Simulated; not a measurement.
Planning a run of the program on AlN (honeycomb monolayer). The input:

```yaml
crystal:
  lattice:
    - [3.1108290794, 0.0, 0.0]
    - [-1.5554145397, 2.6940570096, 0.0]
    - [0.0, 0.0, 23.2]
  atoms:
    - { symbol: Al, position: [0.3333333333, 0.6666666667, 0.5] }
    - { symbol: "N", position: [0.6666666667, 0.3333333333, 0.5] }
  periodic: [true, true, false]
kpoints:
  mp_grid: { grid: [6, 6, 1] }
  band_path:
    path: [[0.0, 0.0, 0.0], [0.5, 0.0, 0.0], [0.3333333333, 0.3333333333, 0.0]]
    npoints: 1
hamiltonian:
  xc: hse06
  pseudopotentials: { kind: paw, paw: { folder: soft_1 } }
scf:
  occupations: { method: fixed }
  n_extra_bands: 4
output:
  eigenvalues: true
  write_density: true
  write_potential: true
  elf: true
  volumetric_format: npy
```

```sh
dft run input.yaml --threads 4 --pin off --max-ram 17510MiB --backend cpu --events-out ev --progress --plain --runs-dir out
```

How long will it take on 4 threads of Arm Neoverse V1, shared host, and how much memory?

It took 15 s; on shared hardware allow 7.6 s to 30 s. Peak host memory was 0.82 GiB. The sizes that set the cost: 3761 plane waves a state, 7 irreducible k points and 14 SCF cycles.

Exact exchange couples every pair of k points and filled bands, so it costs far more than a semilocal run.

[Paths, hosts, dates, memory and timing lines, banners, echoed tables and standing remarks are left out of the program output.]

[Logs are printed without paths, hosts, clocks, repeated set-up lines and the standing remarks that a program may print on its own settings, such as how far it seeks lower states.]

[Runs of the session that timed out or met a known fault of the program may be left out.]

[Cells called generated may have been cut or substituted from an entry of the Crystallography Open Database or the Materials Project.]

[Hosts, paths, dates, database ids (printed as entryN), source tags and the programs' standing remarks are cut or masked in the printed files.]
